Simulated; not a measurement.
# Stretching the linear Na chain

Does stretching change the magnetism or the channel count of the linear Na chain?

Program: an electronic-structure code. Level of theory: DFT PBE, plane waves, PAW; relaxation of a chain's period, in the first sound run; inputs show where later runs differ. Results are calculated unless marked as measured.

Most raw output is cut from this account.

### 1. The structure

The cell holds 1 atom: 1 Na. Its edges and angles: a = 7.500 Å, b = 7.500 Å, c = 3.088 Å, α = 90.0°, β = 90.0°, γ = 90.0°. Vacuum lies along a and b. The structure's axis is c.

Coordinates:

```cif
data_structure
_symmetry_space_group_name_H-M 'P 1'
_symmetry_Int_Tables_number 1
_cell_length_a 7.5000
_cell_length_b 7.5000
_cell_length_c 3.0876
_cell_angle_alpha 90.000
_cell_angle_beta 90.000
_cell_angle_gamma 90.000
_cell_volume 173.68
loop_
_atom_site_label
_atom_site_type_symbol
_atom_site_fract_x
_atom_site_fract_y
_atom_site_fract_z
_atom_site_occupancy
Na1 Na 0.50000 0.50000 0.00000 1
```

### 2. The relaxed wire

Band widths follow the bond lengths, so the chain is relaxed first. The atoms and the third cell vector are free; the box across stays fixed as vacuum. Moments are seeded so that a magnetic state can form if it lies lower. A Fermi-Dirac smearing is set since the result may be a metal. The pressure printed is a third of the stress's trace over the whole box, vacuum included; only the stress along the axis is relaxed.

input.yaml

```yaml
crystal:
  lattice:
    - [7.5, 0.0, 0.0]
    - [0.0, 7.5, 0.0]
    - [0.0, 0.0, 3.0876]
  atoms:
    - { symbol: Na, position: [0.5, 0.5, 0.0], spin: 0.5 }
magnetization:
  spin_polarized: true
kpoints:
  mp_grid: { grid: [1, 1, 26] }
scf:
  occupations: { method: fermi_dirac, width: 0.05 }
hamiltonian:
  xc: pbe
relax:
  cell: { fix: [a, b, alpha, beta, gamma] }
  max_steps: 60
```

Run with:

```console
dft run input.yaml --threads 4 --pin off --max-ram 8192MiB --backend cpu --events-out ev --progress --plain --runs-dir out
```

The job ended after 9.1 s (4 threads of Intel Xeon 6975P-C (Granite Rapids), shared host; peak memory 0.44 GiB; 17 s of CPU time).

The steps of the relaxation:

```
step  energy less that of the first step (eV)  largest force component (eV/Å)  pressure (GPa)  volume (Å³)
   1                                   0.0000                          0.0000           -0.06       173.68
   2                                  -0.0056                          0.0000           -0.08       175.34
   3                                  -0.0233                          0.0000           -0.18       183.81
   4                                  -0.0264                          0.0000           -0.23       188.57
   5                                  -0.0265                          0.0000           -0.24       189.54
  6*                                  -0.0267                          0.0000           -0.24       189.54
```

Relaxation steps marked * repeat the geometry before them on a plane-wave basis chosen anew for their cell, so energy and pressure can jump there.

```
cell as run  before  after  change
      c (Å)   3.088  3.370  +9.1 %
```

The relaxed structure:

```
Na
1.0
     7.50000    0.00000    0.00000
     0.00000    7.50000    0.00000
     0.00000    0.00000    3.36961
Na
1
Direct
  0.50000 0.50000 0.00000
```

Numbers from this step:

```
energy at zero smearing    : -1485.9452 eV
cell length along the wire : 3.370 Å
```

The cell's length comes to 3.370 Å with no moment.

### 3. The chain at a fixed length, period over the relaxed period 0.88, k-mesh 1×1×27

This step: DFT PBE, plane waves, PAW; channels and complex bands of a perfect chain.

The period is set to 0.88 times the relaxed one: shorter bonds widen the bands.

The cell differs from the one that the last finished run ended in (c 3.370 → 2.965 Å).

input.yaml, the sections that differ from step 2:

```yaml
crystal:
  lattice:
    - [7.5, 0.0, 0.0]
    - [0.0, 7.5, 0.0]
    - [0.0, 0.0, 2.9652596354]
  atoms:
    - { symbol: Na, position: [0.5, 0.5, 0.0], spin: 0.5 }
kpoints:
  mp_grid: { grid: [1, 1, 27] }
output:
  transmission:
    e_range: [-2, 2]
    de: 0.035
    kmesh: [1, 1]
    reduced_basis: true
    leads: [[0, 0]]
  stress: true
# magnetization, scf, hamiltonian: as in step 2
# relax: removed
```

Wall time 16 s (4 threads); peak memory 0.42 GiB; 31 s of CPU time.

This step gave:

```
energy at zero smearing                                   : -1485.8852 eV
channels at the energy nearest the Fermi level, spin up   : 1
channels at the energy nearest the Fermi level, spin down : 1
conductance of the lead as this run defines it            : 1.0000 G₀
band gap                                                  : 0 eV
```

Open channels of the lead against energy, zero at the Fermi level:

```
energy (eV)  spin up  spin down
     -1.195        0          0
     -1.090        1          1
     -0.985        1          1
     -0.915        1          1
     -0.810        1          1
     -0.705        1          1
     -0.600        1          1
     -0.495        1          1
     -0.390        1          1
     -0.285        1          1
     -0.215        1          1
     -0.110        1          1
     -0.005        1          1
      0.100        1          1
      0.205        1          1
      0.310        1          1
      0.415        1          1
      0.485        1          1
      0.590        1          1
      0.695        1          1
      0.800        1          1
      0.905        1          1
      1.010        1          1
      1.115        1          1
      1.185        1          1
      1.290        1          1
      1.395        1          1
      1.500        1          1
      1.605        1          1
      1.710        1          1
      1.815        1          1
      1.885        1          1
```

At the computed energy nearest the Fermi level there are 1 spin-up and 1 spin-down channels, and the thermal average gives 1.000 G₀.

### 4. The chain at a fixed length, period over the relaxed period 0.92, k-mesh 1×1×26

The period is set to 0.92 times the relaxed one: shorter bonds widen the bands.

The cell differs from the one that the last finished run ended in (c 2.965 → 3.100 Å).

Changes to input.yaml since step 3:

```diff
@@ -4,3 +4,3 @@
     - [0.0, 7.5, 0.0]
-    - [0.0, 0.0, 2.9652596354]
+    - [0.0, 0.0, 3.1000441643]
   atoms:
@@ -10,3 +10,3 @@
 kpoints:
-  mp_grid: { grid: [1, 1, 27] }
+  mp_grid: { grid: [1, 1, 26] }
 scf:
```

It took 17 s on 4 threads; peak memory 0.44 GiB.

At the computed energy nearest the Fermi level there are 1 spin-up and 1 spin-down channels, and the thermal average gives 1.000 G₀.

### 5. At a set period, period over the relaxed period 0.96, k-mesh 1×1×25

The period is set to 0.96 times the relaxed one: shorter bonds widen the bands.

The cell differs from the one that the last finished run ended in (c 3.100 → 3.235 Å).

Changes to input.yaml since step 4:

```diff
@@ -4,3 +4,3 @@
     - [0.0, 7.5, 0.0]
-    - [0.0, 0.0, 3.1000441643]
+    - [0.0, 0.0, 3.2348286931]
   atoms:
@@ -10,3 +10,3 @@
 kpoints:
-  mp_grid: { grid: [1, 1, 26] }
+  mp_grid: { grid: [1, 1, 25] }
 scf:
```

Wall time 15 s (4 threads); peak memory 0.42 GiB; 29 s of CPU time.

At the computed energy nearest the Fermi level there are 1 spin-up and 1 spin-down channels, and the thermal average gives 1.000 G₀.

### 6. At a set period, period over the relaxed period 1, k-mesh 1×1×24

The period is set to 1.0 times the relaxed one, as the point of reference.

Changes to input.yaml since step 5:

```diff
@@ -4,3 +4,3 @@
     - [0.0, 7.5, 0.0]
-    - [0.0, 0.0, 3.2348286931]
+    - [0.0, 0.0, 3.369613222]
   atoms:
@@ -10,3 +10,3 @@
 kpoints:
-  mp_grid: { grid: [1, 1, 25] }
+  mp_grid: { grid: [1, 1, 24] }
 scf:
```

Run time: 21 s. Hardware: 4 threads; peak memory 0.44 GiB.

At the computed energy nearest the Fermi level there are 1 spin-up and 1 spin-down channels, and the thermal average gives 1.000 G₀.

### 7. The chain at a fixed length, period over the relaxed period 1.04, k-mesh 1×1×23

The period is set to 1.04 times the relaxed one: longer bonds narrow the bands.

The cell differs from the one that the last finished run ended in (c 3.370 → 3.504 Å).

Changes to input.yaml since step 6:

```diff
@@ -4,3 +4,3 @@
     - [0.0, 7.5, 0.0]
-    - [0.0, 0.0, 3.369613222]
+    - [0.0, 0.0, 3.5043977509]
   atoms:
@@ -10,3 +10,3 @@
 kpoints:
-  mp_grid: { grid: [1, 1, 24] }
+  mp_grid: { grid: [1, 1, 23] }
 scf:
```

It took 18 s on 4 threads; peak memory 0.45 GiB.

At the computed energy nearest the Fermi level there are 1 spin-up and 1 spin-down channels, and the thermal average gives 1.000 G₀. The change of length costs 0.003 eV a cell and leaves no moment.

### 8. The chain at a fixed length, period over the relaxed period 1.08, k-mesh 1×1×22

The period is set to 1.08 times the relaxed one: longer bonds narrow the bands.

The cell differs from the one that the last finished run ended in (c 3.504 → 3.639 Å).

Changes to input.yaml since step 7:

```diff
@@ -4,3 +4,3 @@
     - [0.0, 7.5, 0.0]
-    - [0.0, 0.0, 3.5043977509]
+    - [0.0, 0.0, 3.6391822798]
   atoms:
@@ -10,3 +10,3 @@
 kpoints:
-  mp_grid: { grid: [1, 1, 23] }
+  mp_grid: { grid: [1, 1, 22] }
 scf:
```

Elapsed: 19 s, on 4 threads; peak memory 0.44 GiB.

At the computed energy nearest the Fermi level there are 1 spin-up and 1 spin-down channels, and the thermal average gives 1.000 G₀. The change of length costs 0.013 eV a cell and leaves no moment.

### 9. The chain at a fixed length, period over the relaxed period 1.13, k-mesh 1×1×22

The period is set to 1.13 times the relaxed one: longer bonds narrow the bands.

The cell differs from the one that the last finished run ended in (c 3.639 → 3.808 Å).

Changes to input.yaml since step 8:

```diff
@@ -4,3 +4,3 @@
     - [0.0, 7.5, 0.0]
-    - [0.0, 0.0, 3.6391822798]
+    - [0.0, 0.0, 3.8076629409]
   atoms:
```

The job ended after 17 s (4 threads; peak memory 0.43 GiB).

Table of open channels of the lead by energy, zero at the Fermi level:

```
energy (eV)  spin up  spin down
     -0.705        0          0
     -0.600        1          1
     -0.495        1          1
     -0.390        1          1
     -0.285        1          1
     -0.215        1          1
     -0.110        1          1
     -0.005        1          1
      0.100        1          1
      0.205        1          1
      0.310        1          1
      0.415        1          1
      0.485        1          1
      0.590        1          1
      0.695        1          1
      0.800        1          1
      0.905        1          1
      1.010        1          1
      1.115        1          1
      1.185        1          1
      1.290        1          1
      1.395        1          1
      1.500        1          1
      1.605        1          1
      1.710        1          1
      1.815        0          0
```

At the computed energy nearest the Fermi level there are 1 spin-up and 1 spin-down channels, and the thermal average gives 1.000 G₀. The change of length costs 0.036 eV a cell and leaves no moment.

### 10. The chain at a fixed length, period over the relaxed period 1.2, k-mesh 1×1×20

The period is set to 1.2 times the relaxed one: longer bonds narrow the bands.

The cell differs from the one that the last finished run ended in (c 3.808 → 4.044 Å).

Changes to input.yaml since step 9:

```diff
@@ -4,3 +4,3 @@
     - [0.0, 7.5, 0.0]
-    - [0.0, 0.0, 3.8076629409]
+    - [0.0, 0.0, 4.0435358664]
   atoms:
@@ -10,3 +10,3 @@
 kpoints:
-  mp_grid: { grid: [1, 1, 22] }
+  mp_grid: { grid: [1, 1, 20] }
 scf:
```

The job ended after 19 s (4 threads; peak memory 0.41 GiB).

At the computed energy nearest the Fermi level there are 1 spin-up and 1 spin-down channels, and the thermal average gives 1.000 G₀. The change of length costs 0.079 eV a cell and leaves no moment.

### 11. The chain at a fixed length, period over the relaxed period 1.3, k-mesh 1×1×19

The period is set to 1.3 times the relaxed one: longer bonds narrow the bands.

The cell differs from the one that the last finished run ended in (c 4.044 → 4.380 Å).

Changes to input.yaml since step 10:

```diff
@@ -4,3 +4,3 @@
     - [0.0, 7.5, 0.0]
-    - [0.0, 0.0, 4.0435358664]
+    - [0.0, 0.0, 4.3804971886]
   atoms:
@@ -10,3 +10,3 @@
 kpoints:
-  mp_grid: { grid: [1, 1, 20] }
+  mp_grid: { grid: [1, 1, 19] }
 scf:
```

The job ended after 17 s (4 threads; peak memory 0.43 GiB).

The open channels of the lead by energy, zero at the Fermi level:

```
energy (eV)  spin up  spin down
      -2.00        0          0
      -1.90        0          0
      -1.79        0          0
      -1.69        0          0
      -1.58        0          0
      -1.48        0          0
      -1.37        0          0
      -1.23        0          0
      -1.12        0          0
      -1.02        0          0
      -0.92        0          0
      -0.81        0          0
      -0.70        0          0
      -0.60        0          0
      -0.49        1          1
      -0.39        1          1
      -0.28        1          1
      -0.18        1          1
      -0.07        1          1
      -0.01        1          1
       0.07        1          1
       0.17        1          1
       0.28        1          1
       0.38        1          1
       0.48        1          1
       0.59        1          1
       0.69        1          1
       0.80        1          1
       0.91        1          1
       1.01        1          1
       1.11        1          1
       1.22        1          1
       1.36        1          1
       1.47        0          0
       1.57        1          1
       1.68        1          1
       1.78        1          1
       1.89        1          1
       1.99        1          1
```

At the computed energy nearest the Fermi level there are 1 spin-up and 1 spin-down channels, and the thermal average gives 1.000 G₀. The change of length costs 0.147 eV a cell and leaves no moment.

### 12. The series together

Times are for 4 threads of Intel Xeon 6975P-C (Granite Rapids), shared host. Results by setting:

```
no.  period over the relaxed period  conductance of the lead as this run defines it (G₀)  energy at zero smearing less the lowest (eV)  time  memory (GiB)
  1                            0.88                                               1.0000                                       0.05811  16 s          0.42
  2                            0.92                                               1.0000                                       0.02182  17 s          0.44
  3                            0.96                                               1.0000                                      0.004877  15 s          0.42
  4                               1                                               1.0000                                             0  21 s          0.44
  5                            1.04                                               1.0000                                      0.003312  18 s          0.45
  6                            1.08                                               1.0000                                       0.01348  19 s          0.44
  7                            1.13                                               1.0000                                       0.03600  17 s          0.43
  8                             1.2                                               1.0000                                       0.07855  19 s          0.41
  9                             1.3                                               1.0000                                        0.1471  17 s          0.43
```

### 13. A repeat with changed settings

This step: DFT PBE, plane waves, PAW; channels and complex bands of a perfect chain; changed: output.transmission.leads = [[0, 0], [1, 0]], scf.max_iter = 50.

The input of the run at the relaxed period is made doubtful on purpose.

input.yaml

```yaml
crystal:
  lattice:
    - [7.5, 0.0, 0.0]
    - [0.0, 7.5, 0.0]
    - [0.0, 0.0, 3.369613222]
  atoms:
    - { symbol: Na, position: [0.5, 0.5, 0.0], spin: 0.5 }
magnetization:
  spin_polarized: true
kpoints:
  mp_grid: { grid: [1, 1, 24] }
scf:
  occupations: { method: fermi_dirac, width: 0.05 }
  max_iter: 50
hamiltonian:
  xc: pbe
output:
  transmission:
    e_range: [-2, 2]
    de: 0.035
    kmesh: [1, 1]
    reduced_basis: true
    leads: [[0, 0], [1, 0]]
  stress: true
```

Run time: 0.04 s. Hardware: 4 threads; peak memory 0.09 GiB.

The program refused the input before any cycle.

The program's message: “Error: inconsistent input (output.transmission.leads, crystal): the lead [1, 0] names a site that the cell does not have: it has 1, counted from 0.”

The change that led to it: output.transmission.leads = [[0, 0], [1, 0]].

### 14. Results

```yaml
relaxed_cell_length: 3.370 Å
conductance_at_period_x_0p88: 1.000 G₀
conductance_at_period_x_1p0: 1.000 G₀
conductance_at_period_x_1p13: 1.000 G₀
conductance_at_period_x_1p3: 1.000 G₀
absolute_moment_at_period_x_0p88: 0 μB
absolute_moment_at_period_x_1p0: 0 μB
absolute_moment_at_period_x_1p3: 0 μB
```

In words: No moment survives at any length. Transport is coherent and elastic here: the atoms are frozen, so scattering by vibrations plays no part. The box is narrow for bonds this long, so the chain feels its sideways images. The lead's cell of one atom keeps the chain straight and evenly spaced; a zigzag or dimerised form may lie lower.

[Logs are printed without paths, hosts, clocks, repeated set-up lines and the standing remarks that a program may print on its own settings, such as how far it seeks lower states.]

[Hosts, paths, dates, database ids (printed as entryN), source tags and the programs' standing remarks are cut or masked in the printed files.]
